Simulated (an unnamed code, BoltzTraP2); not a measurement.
## Band extrema and thermoelectric coefficients of Rb3SCl (invented, antiperovskite type)

Aim: where do the bands of Rb3SCl (invented, antiperovskite type) have their extrema, how heavy are electrons and holes, and what Seebeck coefficient follows?

Calculated with the unnamed code; DFT PBE, scalar-relativistic, plane waves, PAW.

## (1) Starting point

Symmetry: Pm-3m, No. 221, cubic system. Conventional cell: a = 6.720 Å, b = 6.720 Å, c = 6.720 Å, α = 90.00°, β = 90.00°, γ = 90.00°. Nearest to Cl lie 12 Rb at 4.75 Å. S has 6 Rb at 3.36 Å nearest. Nearest to Rb lie 2 S at 3.36 Å. Farther neighbours and most contacts between anions are not listed.

Coordinates:

```cif
data_structure
_symmetry_space_group_name_H-M 'Pm-3m'
_symmetry_Int_Tables_number 221
_cell_length_a 6.7200
_cell_length_b 6.7200
_cell_length_c 6.7200
_cell_angle_alpha 90.000
_cell_angle_beta 90.000
_cell_angle_gamma 90.000
_cell_volume 303.46
loop_
_atom_site_label
_atom_site_type_symbol
_atom_site_symmetry_multiplicity
_atom_site_Wyckoff_symbol
_atom_site_fract_x
_atom_site_fract_y
_atom_site_fract_z
_atom_site_occupancy
Cl1 Cl 1 a 0.00000 0.00000 0.00000 1
S1 S 1 b 0.50000 0.50000 0.50000 1
Rb1 Rb 3 c 0.50000 0.50000 0.00000 1
```

## (2) A first look on a coarse mesh

A cheap first run: it tells metal from semiconductor and sets the mesh and the occupations of what follows.

Contents of input.yaml:

```yaml
crystal:
  lattice:
    - [6.72, 0.0, 0.0]
    - [0.0, 6.72, 0.0]
    - [0.0, 0.0, 6.72]
  atoms:
    - { symbol: Cl, position: [0.0, 0.0, 0.0] }
    - { symbol: S, position: [0.5, 0.5, 0.5] }
    - { symbol: Rb, position: [0.5, 0.5, 0.0] }
    - { symbol: Rb, position: [0.5, 0.0, 0.5] }
    - { symbol: Rb, position: [0.0, 0.5, 0.5] }
kpoints:
  mp_grid: { grid: [4, 4, 4] }
hamiltonian:
  xc: pbe
scf:
  occupations: { method: gaussian, width: 0.1 }
output:
  forces: true
  stress: true
  eigenvalues: true
```

Launch:

```sh
$ dft run input.yaml --threads 4 --pin off --max-ram 9216MiB --backend cpu --events-out ev --progress --plain --runs-dir out
```

Numbers of over 12 decimals in the logs are rounded to 6 here.

Log:

```text
Engine: dft, aarch64-unknown-linux-gnu
Pseudopotentials: kind: paw
Pseudopotential: Cl, paw, valence charge 7, recommended cutoff 420 eV (normal), Cl.paw
Pseudopotential: S, paw, valence charge 6, recommended cutoff 420 eV (normal), S.paw
Pseudopotential: Rb, paw, valence charge 9, recommended cutoff 420 eV (normal), Rb.paw
Functional definition: PBE
  parameter kappa = 0.804
  parameter beta = 0.066725
  exchange = pbe_x(kappa = kappa, mu = beta*pi^2/3)
  correlation = pbe_c(beta = beta)
Crystal: 5 atoms, lattice volume = 303.464 Å³
Basis set: ecut = 420 eV, 6031 PW (Γ), exchange–correlation on 90×90×90 points (8 copies of the dense FFT grid, shifted against one another)
Bands: 25, of which v1, the nominal top of the filled ones, is band 20 counted from 1 (19 counted from 0)
Symmetry: 48 space group operations
Space group: Pm-3m (ITA 221), of the structure as read, at distance tolerance 6.7e-5 Å
k-points: 10 of 64
Non-local potential: Cl, projectors of the file, l = 0: 2, l = 1: 2, l = 2: 2
Non-local potential: S, projectors of the file, l = 0: 2, l = 1: 2, l = 2: 2
Non-local potential: Rb, projectors of the file, l = 0: 3, l = 1: 2, l = 2: 2
PAW form: soft (Blöchl's): semilocal exchange-correlation on the pseudo side does not see the compensation charge
PAW one-centre angular grid: Cl, 110 points (default); XC on 64 Gauss nodes
PAW one-centre angular grid: S, 110 points (default); XC on 64 Gauss nodes
PAW one-centre angular grid: Rb, 110 points (default); XC on 64 Gauss nodes
Initial density: superposition of atomic densities (neutral atoms: chi_scale 0, normalization atom), corrected by the library's trained network
Initial wavefunctions: pseudopotential atomic-orbital guess
Functional: x = pbe(κ = 0.804, μ = 0.219515), c = pbe(β = 0.066725)
SCF iter   1: F=—  HF=-11789.346260 eV  |F-HF|=—  |Δ(HF+E_count)|=         —  Δρ=1.42e-3  dr2=2.08e-2  ethr=1.77e-3  ⟨swp⟩=8.5  Hψ=1219  notcnv=0
preconditioner: auto → Resta (q_TF=auto, 1.946 Å⁻¹)  ε∞=2.2  [insulator: Δε(μ)=1.508 eV  Ē_g=11.284 eV  σ=0.100 eV  W_gap=1.00  n_scr=32 (ndim 8)  ℏωp=12.4 eV  f_vac=0.308  D(μ)=0.00/eV (n_scr^D=0)  ε∞_Penn≈2.2]
SCF iter   2: F=—  HF=-11789.341468 eV  |F-HF|=—  |Δ(HF+E_count)|=   4.79e-3  Δρ=5.99e-4  dr2=2.08e-3  ethr=5.20e-5  ⟨swp⟩=2.0  Hψ=427  notcnv=0  defer=1
SCF iter   3: F=—  HF=-11789.341598 eV  |F-HF|=—  |Δ(HF+E_count)|=   1.30e-4  Δρ=2.88e-4  dr2=6.63e-4  ethr=5.20e-6  ⟨swp⟩=2.3  Hψ=410  notcnv=0
automatic band count: iteration 3 solves 24 bands in place of 25: the levels show a gap, and the empty bands left out lie too high to hold charge; the band table lists the bands solved (type scf.n_extra_bands for more)
SCF iter   4: F=—  HF=-11789.341906 eV  |F-HF|=—  |Δ(HF+E_count)|=   3.08e-4  Δρ=9.14e-5  dr2=3.58e-5  ethr=1.66e-6  ⟨swp⟩=2.0  Hψ=407  notcnv=0
SCF iter   5: F=—  HF=-11789.341860 eV  |F-HF|=—  |Δ(HF+E_count)|=   4.56e-5  Δρ=3.55e-5  dr2=4.64e-6  ethr=8.95e-8  ⟨swp⟩=2.0  Hψ=310  notcnv=0
SCF iter   6: F=—  HF=-11789.341863 eV  |F-HF|=—  |Δ(HF+E_count)|=   2.48e-6  Δρ=1.16e-5  dr2=5.80e-7  ethr=1.16e-8  ⟨swp⟩=2.1  Hψ=410  notcnv=0
SCF iter   7: F=-11789.341863 eV  HF=-11789.341863 eV  |F-HF|=6.30e-9  |Δ(HF+E_count)|=   2.61e-7  Δρ=2.92e-6  dr2=1.50e-8  ethr=2.50e-10  ⟨swp⟩=7.7  Hψ=1207  notcnv=0
SCF 1 converged in 7 iterations: F = -11789.341863 eV  dr2 = 1.50e-8
  greatest PAW one-centre occupation: 0.973 electrons in one spin orbital (limit 2), on the Rb atom at site 4 (counted from 0), in its partial waves of l = 0
SCF converged after 7 iterations
Free energy (F): -11789.341863 eV
Harris-Foulkes:  -11789.341863 eV  (|F-HF|=6.30e-9)
Internal energy: -11789.341863 eV  (E = F + TS)
E sigma→0 (E₀):  -11789.341863 eV
Fermi energy:    1.457245 eV
--- Per-component energies (eV) ---
  E_band       = -388.835425
  E_kinetic    = 841.615971
  E_local      = -2637.364090  (includes V_loc(G=0)·N_el)
  E_nonlocal   = 575.419908
  E_hartree    = 781.714239
  E_xc         = -595.651261
  E_vxc        = -619.507869  (∫ρ·V_xc dr)
  E_paw        = -9113.284785  (= ΣΔE_a)
  E_vpaw       = -112.426620  (= ΣTr[D̂ρ^β])
  E_aug_tail   = 0.000089  (compensation charges beyond the density's cutoff)
  E_ewald      = -1641.791934
  E_smearing   = -0.000000  (= −TS)
  E_closure    = -0.000000  (closes the sum)
  Σ components = -11789.341863   (vs F -11789.341863, Δ=0.00e0)
--- Forces (eV/Å), atoms counted from 1 ---
  atom   1  Cl    -0.00000000     0.00000000    -0.00000000
  atom   2  S      0.00000000    -0.00000000    -0.00000000
  atom   3  Rb    -0.00000000     0.00000000     0.00000000
  atom   4  Rb    -0.00000000    -0.00000000     0.00000000
  atom   5  Rb     0.00000000     0.00000000    -0.00000000
  max |Σ_I F_I| component: 5.92e-30 eV/Å
--- Stress (GPa, compression-positive) ---
       -1.341248       0.000000       0.000000
        0.000000      -1.341248       0.000000
        0.000000       0.000000      -1.341248
  P = ⅓ Tr σ = -1.3412 GPa (-13.412 kbar)
--- Band table (eV; the first three rows and the last of 10) ---
  k-point 0: bands = [... 16 lower, -0.7661, 0.7552, 0.7552, 0.7552, 2.1507, 4.2419, 4.2419, 5.0445]
  k-point 1: bands = [... 16 lower, -0.7676, 0.4557, 0.7304, 0.7304, 2.5323, 4.1277, 4.5229, 5.1592]
  k-point 2: bands = [... 16 lower, -0.7691, 0.2063, 0.7062, 0.7062, 3.3176, 3.4160, 5.0509, 5.3170]
  k-point 9: bands = [... 16 lower, -0.7967, 0.1385, 0.1385, 0.1385, 4.6150, 4.6672, 4.6672, 4.6672]
```

The job ended after 1.1 s (4 threads of Arm Neoverse V2, shared host; peak memory 0.55 GiB; 4.1 s of CPU time).

This step gave:

```yaml
free_energy: -11789.3419 eV
pressure: -1.341 GPa
energy_per_atom: -2357.8684 eV
volume_per_atom: 60.69 Å³
vbm_k: 0, 0, 0
cbm_k: 0, 0, 0
gap_on_the_ground_state_mesh: 1.396 eV
direct_gap_on_the_ground_state_mesh: 1.396 eV
```

The cell starts stretched (-1.3 GPa), and the mesh shows a gap of 1.40 eV.

## (3) Relaxing the structure

Gaps and masses hang on the geometry, which is therefore relaxed at this level first.

input.yaml, the sections that differ from step 2:

```yaml
scf:
  occupations: { method: gaussian, width: 0.02 }
output:
  forces: true
  stress: true
  eigenvalues: true
  write_density: true
  write_potential: true
  elf: true
  volumetric_format: npy
relax:
  adjacent_minimum: "off"
  f_tol: 0.005
  max_steps: 80
  cell: { stress_tol: 0.05 }
# crystal, kpoints, hamiltonian: as in step 2
```

Log:

```text
[...]
Crystal: 5 atoms, lattice volume = 303.464 Å³
Basis set: ecut = 420 eV, 6031 PW (Γ), exchange–correlation on 90×90×90 points (8 copies of the dense FFT grid, shifted against one another)
Bands: 25, of which v1, the nominal top of the filled ones, is band 20 counted from 1 (19 counted from 0)
Symmetry: 48 space group operations
[...]
k-points: 10 of 64
[...]
SCF iter   1: F=—  HF=-11789.346241 eV  |F-HF|=—  |Δ(HF+E_count)|=         —  Δρ=1.42e-3  dr2=2.08e-2  ethr=1.77e-3  ⟨swp⟩=9.6  Hψ=1287  notcnv=0
[...]
SCF iter   7: F=-11789.341863 eV  HF=-11789.341863 eV  |F-HF|=1.01e-8  |Δ(HF+E_count)|=   3.03e-7  Δρ=2.21e-6  dr2=9.74e-9  ethr=2.50e-10  ⟨swp⟩=15.8  Hψ=2044  notcnv=0
SCF 1 converged in 7 iterations: F = -11789.341863 eV  dr2 = 9.74e-9
[...]
relax step   1: F+E_penalty+E_count = -11789.34186316 eV  Δ(F+E_penalty+E_count) = +0.000e0 eV  max|allowed force component| = 1.241e-29 eV/Å  Δτ_max = 0.0000 Å  P = -1.341 GPa  Ω = 303.464 Å³  (7 SCF iters, dr2 threshold 1.00e-7 eV, accepted)
Crystal: 5 atoms, lattice volume = 291.195 Å³
Basis set: ecut = 420 eV, 5695 PW (Γ), exchange–correlation on 90×90×90 points (8 copies of the dense FFT grid, shifted against one another)
[...]
iter 1 solved again at ethr=4.31e-5 eV; its pass at ethr=3.10e-3 eV (dr2=1.73e-2 eV) is discarded
[...]
SCF iter   6: F=-11789.438010 eV  HF=-11789.438010 eV  |F-HF|=5.04e-7  |Δ(HF+E_count)|=   3.68e-6  Δρ=5.99e-6  dr2=1.99e-7  ethr=1.25e-9  ⟨swp⟩=10.2  Hψ=2143  notcnv=0
SCF 2 converged in 6 iterations: F = -11789.438010 eV  dr2 = 1.99e-7
[...]
relax step   2: F+E_penalty+E_count = -11789.43801027 eV  Δ(F+E_penalty+E_count) = -9.615e-2 eV  max|allowed force component| = 2.482e-29 eV/Å  Δτ_max = 0.0000 Å  P = -1.160 GPa  Ω = 291.195 Å³  energy of the carried Pulay correction = +2.834e-5 eV  (6 SCF iters, dr2 threshold 5.00e-7 eV, accepted)
Crystal: 5 atoms, lattice volume = 250.117 Å³
Basis set: ecut = 420 eV, 4945 PW (Γ), exchange–correlation on 90×90×90 points (8 copies of the dense FFT grid, shifted against one another)
[...]
SCF iter   7: F=-11789.612190 eV  HF=-11789.612190 eV  |F-HF|=3.78e-7  |Δ(HF+E_count)|=   1.73e-7  Δρ=5.30e-6  dr2=1.08e-7  ethr=1.25e-9  ⟨swp⟩=14.3  Hψ=2221  notcnv=0
SCF 3 converged in 7 iterations: F = -11789.612190 eV  dr2 = 1.08e-7
[...]
relax step   3: F+E_penalty+E_count = -11789.61219016 eV  Δ(F+E_penalty+E_count) = -1.742e-1 eV  max|allowed force component| = 5.036e-30 eV/Å  Δτ_max = 0.0000 Å  P = -0.029 GPa  Ω = 250.117 Å³  energy of the carried Pulay correction = +1.324e-4 eV  (7 SCF iters, dr2 threshold 5.00e-7 eV, accepted)
[...]
SCF iter   6: F=-11789.612052 eV  HF=-11789.612052 eV  |F-HF|=3.64e-12  |Δ(HF+E_count)|=  3.11e-10  Δρ=6.14e-8  dr2=1.26e-11  ethr=1.00e-12  ⟨swp⟩=7.1  Hψ=1288  notcnv=0
SCF 4 converged in 6 iterations: F = -11789.612052 eV  dr2 = 1.26e-11
relax step   4: F+E_penalty+E_count = -11789.61205226 eV  Δ(F+E_penalty+E_count) = +1.379e-4 eV  max|allowed force component| = 3.879e-30 eV/Å  Δτ_max = 0.0000 Å  P = -0.029 GPa  Ω = 250.117 Å³  stress off target by 2.87e-2 GPa  SCF on the basis re-selected at this cell (its energy is not comparable with the rows above)  (6 SCF iters)
basis re-selected at this cell: Δ(F+E_penalty+E_count) = +1.379e-4 eV, ΔP = +0.000 GPa vs the last step (what re-selecting the basis moved, of the pressure what is left beyond the Pulay correction that the steps carried, after the strain that the cell walked since its last selection, with what the two solves' SCF thresholds leave and, on support functions, any second-order correction that the steps lacked; it is no m [...]
SCF converged after 6 iterations
Free energy (F): -11789.612052 eV
[...]
Internal energy: -11789.612052 eV  (E = F + TS)
E sigma→0 (E₀):  -11789.612052 eV
Fermi energy:    2.482760 eV
[...]
--- Stress (GPa, compression-positive) ---
       -0.028727       0.000000       0.000000
        0.000000      -0.028727      -0.000000
        0.000000      -0.000000      -0.028727
  P = ⅓ Tr σ = -0.0287 GPa (-0.287 kbar)
--- Band table (eV; the first three rows and the last of 10) ---
  k-point 0: bands = [... 16 lower, -0.1655, 1.7783, 1.7783, 1.7783, 3.1869, 5.2720, 5.2720, 5.9748, ... 1 higher]
  k-point 1: bands = [... 16 lower, -0.1705, 1.3393, 1.7365, 1.7365, 3.6356, 5.2718, 5.5943, 6.1076, ... 1 higher]
  k-point 2: bands = [... 16 lower, -0.1755, 0.9733, 1.6967, 1.6967, 4.5406, 4.6189, 6.1443, 6.2907, ... 1 higher]
  k-point 9: bands = [... 16 lower, -0.2073, 0.8431, 0.8431, 0.8431, 5.6465, 5.9407, 5.9407, 5.9407, ... 1 higher]
--- Relaxed structure (3 steps of the walk, 3 accepted, 1 SCFs on fresh bases) ---
  F+E_penalty+E_count = -11789.61205226 eV   max|allowed force component| = 3.879e-30 eV/Å   (the final SCF, on the basis selected at the relaxed cell)
  cell:  # Å, volume = 250.1169 Å³
    - [6.300587, 0, 0]
    - [0, 6.300587, 0]
    - [0, 0, 6.300587]
  atoms:
    - { symbol: Cl, position: [0, 0, 0] }
    - { symbol: S, position: [0.5, 0.5, 0.5] }
    - { symbol: Rb, position: [0.5, 0.5, 0] }
    - { symbol: Rb, position: [0.5, 0, 0.5] }
    - { symbol: Rb, position: [0, 0.5, 0.5] }
```

Run time: 5.5 s. Hardware: 4 threads; peak memory 0.59 GiB.

Relaxation path:

| step | energy less that of the first step (eV) | largest force component (eV/Å) | pressure (GPa) | volume (Å³) |
| --- | --- | --- | --- | --- |
| 1 | 0.0000 | 0.0000 | -1.34 | 303.46 |
| 2 | -0.0961 | 0.0000 | -1.16 | 291.20 |
| 3 | -0.2703 | 0.0000 | -0.03 | 250.12 |
| 4* | -0.2702 | 0.0000 | -0.03 | 250.12 |

Relaxation steps marked * repeat the geometry before them on a plane-wave basis chosen anew for their cell, so energy and pressure can jump there.

Forces are held to the 48 operations that the run works with; a distortion that breaks them can't arise in this run.

| conventional cell, symmetrised | before | after | change |
| --- | --- | --- | --- |
| a (Å) | 6.720 | 6.301 | -6.2 % |
| b (Å) | 6.720 | 6.301 | -6.2 % |
| c (Å) | 6.720 | 6.301 | -6.2 % |
| volume (Å³/atom) | 60.69 | 50.02 | -17.6 % |

The relaxed structure:

```xyz
5
Lattice="6.3006 0.0000 0.0000 0.0000 6.3006 0.0000 0.0000 0.0000 6.3006" Properties=species:S:1:pos:R:3 pbc="T T T"
Cl    0.0000    0.0000    0.0000
S     3.1503    3.1503    3.1503
Rb    3.1503    3.1503    0.0000
Rb    3.1503    0.0000    3.1503
Rb    0.0000    3.1503    3.1503
```

Numbers from this step:

- free energy: -11789.6121 eV
- pressure: -0.02873 GPa
- energy per atom: -2357.9224 eV
- volume per atom: 50.02 Å³
- gap on the ground-state mesh: 1.409 eV
- direct gap on the ground-state mesh: 1.409 eV

Valence density in the ac plane at fractional y = 0.500, with atoms of S and Rb within 0.2 Å of it. It is the smooth field of the valence electrons, not physical close to the nuclei.

Values in e/Å³, 10 rows by 16 columns, each cell a mean:
```
0.0 0.0 0.0 0.0 0.1 0.3 1.2 1.9 1.8 1.7 0.7 0.1 0.0 0.0 0.0 0.0
0.0 0.0 0.0 0.0 0.0 0.1 0.3 0.5 0.6 0.4 0.1 0.0 0.0 0.0 0.0 0.0
0.1 0.1 0.0 0.0 0.0 0.1 0.1 0.2 0.2 0.1 0.1 0.0 0.0 0.0 0.0 0.1
1.1 0.7 0.3 0.1 0.1 0.2 0.4 0.7 0.8 0.6 0.3 0.1 0.1 0.1 0.5 1.0
1.6 1.9 0.8 0.2 0.1 0.4 0.9 0.8 0.6 1.0 0.7 0.2 0.1 0.4 1.5 1.9
1.8 1.7 0.7 0.2 0.1 0.3 0.8 1.0 0.8 1.0 0.6 0.2 0.1 0.3 1.2 1.9
0.6 0.4 0.1 0.1 0.1 0.1 0.3 0.5 0.5 0.4 0.2 0.1 0.0 0.1 0.2 0.5
0.0 0.0 0.0 0.0 0.0 0.0 0.1 0.2 0.2 0.1 0.1 0.0 0.0 0.0 0.0 0.0
0.0 0.0 0.0 0.0 0.0 0.1 0.5 1.0 1.1 0.7 0.3 0.1 0.0 0.0 0.0 0.0
0.0 0.0 0.0 0.0 0.1 0.4 1.5 1.9 1.6 1.9 0.8 0.2 0.0 0.0 0.0 0.0
```
Columns run along a (6.3 Å), rows up along c (6.3 Å). Atoms in or near the plane, at fractional coordinates: S at (0.50, 0.50), Rb at (0.50, 0.00), Rb at (0.00, 0.50).

Electrostatic potential energy in the ac plane at fractional y = 0.500, with atoms of S and Rb within 0.2 Å of it. With pseudopotentials it is smooth inside the atoms' cores, unlike the true potential.

Ten even steps from '_' (-106 eV) to '@' (6 eV), each cell a mean:
```
@@@@@@@@@@@@%%++____::##@@@@@@@@@@@@
@@@@@@@@@@@@@@##++==**%%@@@@@@@@@@@@
@@@@@@@@@@@@@@@@%%%%%%@@@@@@@@@@@@@@
@@@@@@@@@@@@@@@@@@@@@@@@@@@@@@@@@@@@
@@@@@@@@@@@@@@@@@@@@@@@@@@@@@@@@@@@@
@@@@@@@@@@@@@@@@@@@@@@@@@@@@@@@@@@@@
**##%%@@@@@@@@@@%%%%%%@@@@@@@@@@%%##
..--##@@@@@@@@##******%%@@@@@@%%**::
__..**@@@@@@@@##**##**%%@@@@@@%%==__
__::##@@@@@@@@##******%%@@@@@@%%++__
==**%%@@@@@@@@%%######@@@@@@@@@@##++
%%%%@@@@@@@@@@@@@@@@@@@@@@@@@@@@@@%%
@@@@@@@@@@@@@@@@@@@@@@@@@@@@@@@@@@@@
@@@@@@@@@@@@@@@@@@@@@@@@@@@@@@@@@@@@
@@@@@@@@@@@@@@@@@@@@@@@@@@@@@@@@@@@@
@@@@@@@@@@@@@@%%##**##%%@@@@@@@@@@@@
@@@@@@@@@@@@%%**::..--##@@@@@@@@@@@@
@@@@@@@@@@@@%%==____..**@@@@@@@@@@@@
```
Columns run along a (6.3 Å; values clipped at the 3rd and 97th percentile), rows up along c (6.3 Å). Atoms in or near the plane, at fractional coordinates: S at (0.50, 0.50), Rb at (0.50, 0.00), Rb at (0.00, 0.50).

ELF in the ac plane at fractional y = 0.500, with atoms of S and Rb within 0.2 Å of it. It is the smooth field of the valence electrons, not physical close to the nuclei.

Ten even steps from '_' (0.00) to '@' (0.86), each cell a mean:
```
________..**@@@@**--%%@@%%==________
__________--%%@@@@@@@@@@**::________
__________..--**%%%%##++::__________
______________..::::....____________
==--..____::::--------::::..____::==
@@%%==..__==##%%%%%%%%%%**::__::**%%
@@@@%%::..++@@@@@@@@@@@@%%::..++@@@@
**@@@@==..++@@@@##++%%@@%%--..##@@%%
__**@@**..**@@%%::__++@@%%--::%%@@--
--%%@@++..**@@@@==::##@@%%--::%%@@**
@@@@@@--..++@@@@@@%%@@@@%%--..**@@@@
@@@@**..__++%%@@@@@@@@@@##::__--%%@@
##++::____--++++****++++==::__..--**
....__________..........__________..
____________..--++**==::..__________
__________::**@@@@@@@@%%==..________
________..++@@@@%%**@@@@%%--________
________..##@@@@--__**@@@@==________
```
Columns run along a (6.3 Å), rows up along c (6.3 Å). Atoms in or near the plane, at fractional coordinates: S at (0.50, 0.50), Rb at (0.50, 0.00), Rb at (0.00, 0.50).

## (4) Relaxing the structure

This relaxation starts from the cell in which the run before ended, with a plane-wave basis chosen for that cell.

input.yaml, the sections that differ from step 3:

```yaml
crystal:
  lattice:
    - [6.3005866649, 0.0, 0.0]
    - [0.0, 6.3005866649, 0.0]
    - [0.0, 0.0, 6.3005866649]
  atoms:
    - { symbol: Cl, position: [0.0, 0.0, 0.0] }
    - { symbol: S, position: [0.5, 0.5, 0.5] }
    - { symbol: Rb, position: [0.5, 0.5, 0.0] }
    - { symbol: Rb, position: [0.5, 0.0, 0.5] }
    - { symbol: Rb, position: [0.0, 0.5, 0.5] }
output:
  forces: true
  stress: true
  eigenvalues: true
# kpoints, hamiltonian, scf, relax: as in step 3
```

Log:

```text
[...]
Crystal: 5 atoms, lattice volume = 250.117 Å³
Basis set: ecut = 420 eV, 4945 PW (Γ), exchange–correlation on 90×90×90 points (8 copies of the dense FFT grid, shifted against one another)
Bands: 25, of which v1, the nominal top of the filled ones, is band 20 counted from 1 (19 counted from 0)
Symmetry: 48 space group operations
[...]
k-points: 10 of 64
[...]
--- Relaxed structure (1 steps of the walk, 1 accepted, 1 SCFs on fresh bases) ---
[...]
cell:  # Å, volume = 250.1169 Å³
    - [6.3005866649, 0.0, 0.0]
    - [0.0, 6.3005866649, 0.0]
    - [0.0, 0.0, 6.3005866649]
  atoms:
    - { symbol: Cl, position: [0.0, 0.0, 0.0] }
    - { symbol: S, position: [0.5, 0.5, 0.5] }
    - { symbol: Rb, position: [0.5, 0.5, 0.0] }
    - { symbol: Rb, position: [0.5, 0.0, 0.5] }
    - { symbol: Rb, position: [0.0, 0.5, 0.5] }
[key lines of the parts left out:]
SCF converged after 5 iterations
Free energy (F): -11789.612052 eV
Fermi energy:    2.482765 eV
P = ⅓ Tr σ = -0.0287 GPa (-0.287 kbar)
```

It took 2.3 s on 4 threads; peak memory 0.54 GiB; 8.4 s of CPU time.

Little changed from the start: no atom moved by 0.005 Å and no cell edge by 0.1 %.

This step gave:

| Item | Value |
| --- | --- |
| pressure | -0.02872 GPa |

(Part 1 of 4 ends here.)

[Launcher and loader lines and one remark on files are left out of these logs.]

[Logs are printed without paths, hosts, clocks, repeated set-up lines and the standing remarks that a program may print on its own settings, such as how far it seeks lower states.]

[Hosts, paths, dates, database ids (printed as entryN), source tags and the programs' standing remarks are cut or masked in the printed files.]
